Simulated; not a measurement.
# How much does Zn in Cu(100), 2x2 scatter?

Aim: the resistance that Zn in Cu(100), 2x2 adds to the host.

Program: an electronic-structure code. Level of theory: plane-wave DFT, PBE, PAW files; ballistic transport by layer matching (Landauer), zero bias; PAW set soft_1, in the first sound run; inputs show where later runs differ. Results are calculated unless marked as measured.

Most raw output is cut from this account.

## Step 1: The starting structure

The cell holds 56 atoms: 55 Cu and 1 Zn. Its edges and angles: a = 5.112 Å, b = 5.112 Å, c = 25.305 Å, α = 90.0°, β = 90.0°, γ = 90.0°. It derives from Cu. Regions: lead, 32 atoms (32 Cu); scattering region, 24 atoms (23 Cu and 1 Zn). The structure is stacked along c, and the current runs across the ab planes.

## Step 2: Transmission at ideal sites

The defect sits in one plane of the supercell, all atoms on ideal sites; the layers about the cell's end are the lead. The mesh across the current, 10×10, is finer than the density's, because channels open and close sharply across the zone. Energies from -0.1 to 0.1 eV in steps of 0.05 eV are too few for the program's thermal sum, so it prints no conductance; for a metal the transmission near the Fermi level serves, at a fraction of the cost.

input.yaml reads:

```yaml
crystal:
  lattice:
    - [5.1123254594, 0.0, 0.0]
    - [0.0, 5.1123254594, 0.0]
    - [0.0, 0.0, 25.30472]
  atoms:
    - { symbol: Cu, position: [0.0, 0.0, 0.0357142857] }
    - { symbol: Cu, position: [0.0, 0.5, 0.0357142857] }
    - { symbol: Cu, position: [0.5, 0.0, 0.0357142857] }
    - { symbol: Cu, position: [0.5, 0.5, 0.0357142857] }
    - { symbol: Cu, position: [0.25, 0.25, 0.1071428571] }
    - { symbol: Cu, position: [0.25, 0.75, 0.1071428571] }
    - { symbol: Cu, position: [0.75, 0.25, 0.1071428571] }
    - { symbol: Cu, position: [0.75, 0.75, 0.1071428571] }
[... 44 atom lines left out ...]
    - { symbol: Cu, position: [0.25, 0.25, 0.9642857143] }
    - { symbol: Cu, position: [0.25, 0.75, 0.9642857143] }
    - { symbol: Cu, position: [0.75, 0.25, 0.9642857143] }
    - { symbol: Cu, position: [0.75, 0.75, 0.9642857143] }
kpoints:
  mp_grid: { grid: [4, 4, 1] }
hamiltonian:
  xc: pbe
  pseudopotentials: { kind: paw, paw: { folder: soft_1 } }
scf:
  occupations: { method: fermi_dirac, width: 0.1 }
output:
  transmission: { leads: [[0, 4]], kmesh: [10, 10], e_range: [-0.1, 0.1], de: 0.05 }
  write_potential: true
  write_density: true
  volumetric_format: npy
  elf: true
```

The run is started by

```console
$ dft run input.yaml --threads 4 --pin off --max-ram 15360MiB --backend cpu --events-out ev --progress --plain --runs-dir out
```

Wall time 2.9 min (4 threads of Intel Xeon Platinum 8375C at 2.90GHz (Ice Lake), shared host); peak memory 7.4 GiB; 11 min of CPU time.

This run has no spin polarisation although its electron count is odd.

This step gave:

- free energy: -367704.1497 eV
- energy at zero smearing: -367703.7744 eV
- Fermi energy: 16.37 eV
- cell area: 26.14 Å²
- transmission per spin nearest the Fermi level: 3.500
- open channels per spin nearest the Fermi level: 3.65
- step of the lead's potential: 1 meV

Per spin. Transmission, zone mean against energy, zero at the Fermi level:

| energy (eV) | transmission, zone mean |
| --- | --- |
| -0.1000 | 3.46 |
| -0.0500 | 3.47 |
| 0.0000 | 3.50 |
| 0.0500 | 3.52 |
| 0.1000 | 3.49 |

Per spin. Table of open channels, zone mean, lead by energy, zero at the Fermi level:

| energy (eV) | open channels, zone mean, lead |
| --- | --- |
| -0.1000 | 3.57 |
| -0.0500 | 3.57 |
| 0.0000 | 3.65 |
| 0.0500 | 3.65 |
| 0.1000 | 3.65 |

Transmission over k1 and k2. At 0.0000 eV from the Fermi level.

Ten even steps from '_' (1.00) to '@' (3.97):
```
@@@@@@@@@@==@@@@@@@@
@@@@@@@@@@%%@@@@@@@@
@@@@@@@@**--**@@@@@@
@@@@@@**++::++**@@@@
--==%%--::__::--%%==
@@@@@@**++::++**@@@@
@@@@@@@@**--**@@@@@@
@@@@@@@@@@%%@@@@@@@@
@@@@@@@@@@==@@@@@@@@
@@@@@@@@@@--@@@@@@@@
```
Columns: k1 (b1) from -0.5 to 0.4; rows upwards: k2 (b2) from -0.5 to 0.4.

Open channels over k1 and k2. At 0.0000 eV from the Fermi level.

Ten even steps from '0' (1.00) to '9' (4.00):
```
9999999999
9999999999
9999636999
9996636699
3993303399
9996636699
9999636999
9999999999
9999999999
9999939999
```
Columns: k1 (b1) from -0.5 to 0.4; rows upwards: k2 (b2) from -0.5 to 0.4.

Valence density in the ca plane at fractional y = 0.250, with atoms of Cu and Zn within 0.2 Å of it. It is the smooth field of the valence electrons, not physical close to the nuclei.

Ten steps, logarithmic in the rise over the least value, from '0' (0 e/Å³) to '9' (42 e/Å³), each cell a mean:
```
00000100000000010000000011000000001100000000
00024420000002442000000244200000024420000002
00148951000015895100001588510000158851000014
00159961000015996100001599610000159961000015
00036741000003663100000366410000036631000013
00012210000001221000000122100000012210000001
00000000000000000000000000000000000000000000
00000100000000010000000000000000001100000000
00024420000002442000000133100000024420000002
00148951000015895100001377410000158851000014
00159961000015996100001488410000159961000015
00036741000003663100000255200000036631000013
00012210000001221000000011100000012210000001
00000000000000000000000000000000000000000000
```
Columns run along c (16.0 Å, from fractional 0.18 to 0.82 of the cell), rows up along a (5.1 Å). Atoms in or near the plane, at fractional coordinates: Cu at (0.25, 0.25), Cu at (0.25, 0.75), Cu at (0.39, 0.25), Cu at (0.39, 0.75), Zn at (0.54, 0.25), Cu at (0.54, 0.75), Cu at (0.68, 0.25), Cu at (0.68, 0.75).

ELF in the ca plane at fractional y = 0.250, with atoms of Cu and Zn within 0.2 Å of it. It is the smooth field of the valence electrons, not physical close to the nuclei.

Values, 8 rows by 16 columns, each cell a mean:
```
0.24 0.18 0.21 0.24 0.24 0.17 0.24 0.24 0.21 0.19 0.25 0.25 0.18 0.22 0.23 0.23
0.22 0.31 0.21 0.24 0.18 0.36 0.19 0.24 0.22 0.30 0.22 0.21 0.34 0.18 0.24 0.18
0.22 0.23 0.19 0.24 0.19 0.25 0.20 0.24 0.19 0.23 0.23 0.22 0.25 0.18 0.24 0.18
0.25 0.21 0.24 0.23 0.26 0.20 0.26 0.24 0.25 0.22 0.25 0.26 0.20 0.25 0.23 0.25
0.24 0.18 0.21 0.24 0.24 0.17 0.24 0.25 0.22 0.19 0.26 0.25 0.18 0.22 0.23 0.23
0.22 0.31 0.21 0.24 0.18 0.36 0.19 0.25 0.10 0.06 0.24 0.21 0.34 0.18 0.24 0.18
0.22 0.23 0.19 0.24 0.19 0.25 0.20 0.25 0.13 0.09 0.25 0.22 0.25 0.18 0.24 0.18
0.25 0.21 0.24 0.23 0.26 0.19 0.26 0.24 0.26 0.23 0.26 0.26 0.20 0.25 0.23 0.25
```
Columns run along c (16.0 Å, from fractional 0.18 to 0.82 of the cell), rows up along a (5.1 Å). Atoms in or near the plane, at fractional coordinates: Cu at (0.25, 0.25), Cu at (0.25, 0.75), Cu at (0.39, 0.25), Cu at (0.39, 0.75), Zn at (0.54, 0.25), Cu at (0.54, 0.75), Cu at (0.68, 0.25), Cu at (0.68, 0.75).

Electrostatic potential energy in the ca plane at fractional y = 0.250, with atoms of Cu and Zn within 0.2 Å of it. With pseudopotentials it is smooth inside the atoms' cores, unlike the true potential.

Ten even steps from '0' (-53 eV) to '9' (19 eV), each cell a mean:
```
99998899999999889999999988999999998899999999
99974479999997447999999744799999974479999997
99840038999984003899998400389999840038999984
99830037999983002799998300389999830038999983
99962258999985225899998522589999952258999985
99987789999998778999999877899999987789999998
99999999999999999999999999999999999999999999
99998899999999889999999988999999998899999999
99974479999997447999999644699999974479999997
99840038999984003899998400389999840038999984
99830037999983002799998300279999830038999983
99962258999985225899998522589999952258999985
99987789999998778999999877899999987789999998
99999999999999999999999999999999999999999999
```
Columns run along c (16.0 Å, from fractional 0.18 to 0.82 of the cell; values clipped at the 3rd and 97th percentile), rows up along a (5.1 Å). Atoms in or near the plane, at fractional coordinates: Cu at (0.25, 0.25), Cu at (0.25, 0.75), Cu at (0.39, 0.25), Cu at (0.39, 0.75), Zn at (0.54, 0.25), Cu at (0.54, 0.75), Cu at (0.68, 0.25), Cu at (0.68, 0.75).

Over the solved energies the transmission per spin lies between 3.46 and 3.52, out of 3.62 channels of the lead on average (up to 3.65).

## Step 3: Resistance at ideal sites

This step: plane-wave DFT, PBE, PAW files; ballistic transport by layer matching (Landauer), zero bias; area resistance of the defect plane and resistivity an atomic per cent; PAW set soft_1.

Numbers from this step:

```yaml
area_resistance: 0.03341 fΩ m²
t_over_the_leads_mean_channel_count: 0.9654
resistivity_per_at_scaled_from_this_dense_plane_with_the_factor_3_over_4_for_isotropic_scattering: 0.5546 µΩ cm
```

Averaged over the energies near the Fermi level, 96.5 % of the channels pass, which makes 0.0334 fΩ m².

By hand, with T and the leads' channels N averaged over the energies near the Fermi level: RA = A (h/2e²)(1/T − 1/N) = 26.14×10⁻²⁰ m² × 12 906 Ω × (1/3.498 − 1/3.623) = 0.0334 fΩ m². Per atomic per cent: RA × A / V_atom × 0.01 × 3/4 = 0.555 µΩ cm, with the host's V_atom = 11.81 Å³.

## Step 4: Relaxing the neighbours

The neighbours of the defect are let go while the lead's layers stay on their sites, since a lead must repeat to 0.01 Å.

This step: plane-wave DFT, PBE, PAW files; relaxation with the lead's layers held; PAW set soft_1.

input.yaml, as its differences from that of step 2:

```diff
@@ -69,7 +69,6 @@
   occupations: { method: fermi_dirac, width: 0.1 }
-output:
-  transmission: { leads: [[0, 4]], kmesh: [10, 10], e_range: [-0.1, 0.1], de: 0.05 }
-  write_potential: true
-  write_density: true
-  volumetric_format: npy
-  elf: true
+relax:
+  f_tol: 0.03
+  max_steps: 40
+  constraints:
+    - { sites: [0, 1, 2, 3, 4, 5, 6, 7, 8, 9, 10, 11, 12, 13, 14, 15, 40, 41, 42, 43, 44, 45, 46, 47, 48, 49, 50, 51, 52, 53, 54, 55] }
```

It took 3.1 min on 4 threads; peak memory 6.7 GiB.

The steps of the relaxation:

```csv
step,energy less that of the first step (eV),largest force component (eV/Å)
1,0.0000,0.0919
2,-0.0056,0.0557
3,-0.0090,0.0042
```

The atoms that moved most (Å):

```
atom      dx      dy      dz  length
Cu25  -0.004  -0.004  -0.022   0.023
Cu26  -0.004   0.004  -0.022   0.023
Cu27   0.004  -0.004  -0.022   0.023
Cu28   0.004   0.004  -0.022   0.023
Cu24   0.000   0.000  -0.021   0.021
Cu21   0.000   0.000  -0.017   0.017
Cu33  -0.004  -0.004   0.014   0.015
Cu34  -0.004   0.004   0.014   0.015
```

Numbers from this step:

| Property | Result |
| --- | --- |
| free energy | -367704.1587 eV |
| energy at zero smearing | -367703.7841 eV |

The largest force component on a free atom ends at 0.0042 eV/Å, under the tolerance of 0.03, after 3 steps.

## Step 5: Transmission after relaxation, relaxed yes

The transmission is solved again on the relaxed atoms.

This step: plane-wave DFT, PBE, PAW files; ballistic transport by layer matching (Landauer), zero bias; PAW set soft_1.

input.yaml reads:

```yaml
crystal:
  lattice:
    - [5.1123254594, 0.0, 0.0]
    - [0.0, 5.1123254594, 0.0]
    - [0.0, 0.0, 25.30472]
  atoms:
    - { symbol: Cu, position: [0.0, 0.0, 0.0357142857] }
    - { symbol: Cu, position: [0.0, 0.5, 0.0357142857] }
    - { symbol: Cu, position: [0.5, 0.0, 0.0357142857] }
    - { symbol: Cu, position: [0.5, 0.5, 0.0357142857] }
    - { symbol: Cu, position: [0.25, 0.25, 0.1071428571] }
    - { symbol: Cu, position: [0.25, 0.75, 0.1071428571] }
    - { symbol: Cu, position: [0.75, 0.25, 0.1071428571] }
    - { symbol: Cu, position: [0.75, 0.75, 0.1071428571] }
[... 44 atom lines left out ...]
    - { symbol: Cu, position: [0.25, 0.25, 0.9642857143] }
    - { symbol: Cu, position: [0.25, 0.75, 0.9642857143] }
    - { symbol: Cu, position: [0.75, 0.25, 0.9642857143] }
    - { symbol: Cu, position: [0.75, 0.75, 0.9642857143] }
kpoints:
  mp_grid: { grid: [4, 4, 1] }
hamiltonian:
  xc: pbe
  pseudopotentials: { kind: paw, paw: { folder: soft_1 } }
scf:
  occupations: { method: fermi_dirac, width: 0.1 }
output:
  transmission: { leads: [[0, 4]], kmesh: [8, 8], e_range: [-0.05, 0.05], de: 0.05 }
  write_potential: true
  write_density: true
  volumetric_format: npy
```

Wall time 2.7 min (4 threads); peak memory 6.6 GiB.

This step gave:

- transmission per spin nearest the Fermi level: 3.529
- open channels per spin nearest the Fermi level: 3.703
- step of the lead's potential: 0.9 meV

Per spin. The transmission, zone mean by energy, zero at the Fermi level:

| energy (eV) | transmission, zone mean |
| --- | --- |
| -0.0500 | 3.49 |
| 0.0000 | 3.53 |
| 0.0500 | 3.54 |

Transmission over k1 and k2. At 0.0000 eV from the Fermi level.

Ten even steps from '_' (0.99) to '@' (3.98):
```
@@@@@@@@**@@@@@@
@@@@@@@@**@@@@@@
@@@@@@**--**@@@@
--****--__--****
@@@@@@**--**@@@@
@@@@@@@@**@@@@@@
@@@@@@@@**@@@@@@
@@@@@@@@--@@@@@@
```
Columns: k1 (b1) from -0.5 to 0.375; rows upwards: k2 (b2) from -0.5 to 0.375.

Over the solved energies the transmission per spin lies between 3.49 and 3.54, out of 3.70 channels of the lead on average (up to 3.70).

## Step 6: Resistance after relaxation

This step: plane-wave DFT, PBE, PAW files; ballistic transport by layer matching (Landauer), zero bias; area resistance of the defect plane and resistivity an atomic per cent; PAW set soft_1.

Numbers from this step:

```
area resistance                                                                                 : 0.04761 fΩ m²
T over the leads' mean channel count                                                            : 0.9503
resistivity per at.% scaled from this dense plane, with the factor 3/4 for isotropic scattering : 0.7902 µΩ cm
```

Averaged over the energies near the Fermi level, 95.0 % of the channels pass, which makes 0.0476 fΩ m², against 0.0334 on ideal sites.

## Step 7: What came out

```yaml
share_of_channels_that_pass_rigid: 0.965
area_resistance_rigid: 0.0334 fΩ m²
resistivity_per_at_from_the_area_resistance_times_3_over_4_rigid: 0.555 µΩ cm
share_of_channels_that_pass_relaxed: 0.950
area_resistance_relaxed: 0.0476 fΩ m²
resistivity_per_at_from_the_area_resistance_times_3_over_4_relaxed: 0.790 µΩ cm
```

What this shows: The plane of defects adds 0.048 fΩ m². Scaled to one atomic per cent that is 1.1 µΩ cm as it stands and 0.79 with the factor 3/4 for isotropic scattering on a spherical Fermi surface. These are rough estimates of the dilute value, not bounds. One Zn in each 2x2 cell reflects 5.0 % of the lead's channels. The relaxed cell differs by 42 % in resistance; between the two runs the lead's own channel count goes from 3.62 to 3.70, so sampling may have a part in it. The defects form a dense periodic sheet that scatters coherently, unlike a dilute random alloy. T and N are means over the solved energies nearest the Fermi level.

[Logs are printed without paths, hosts, clocks, repeated set-up lines and the standing remarks that a program may print on its own settings, such as how far it seeks lower states.]

[Hosts, paths, dates, database ids (printed as entryN), source tags and the programs' standing remarks are cut or masked in the printed files.]
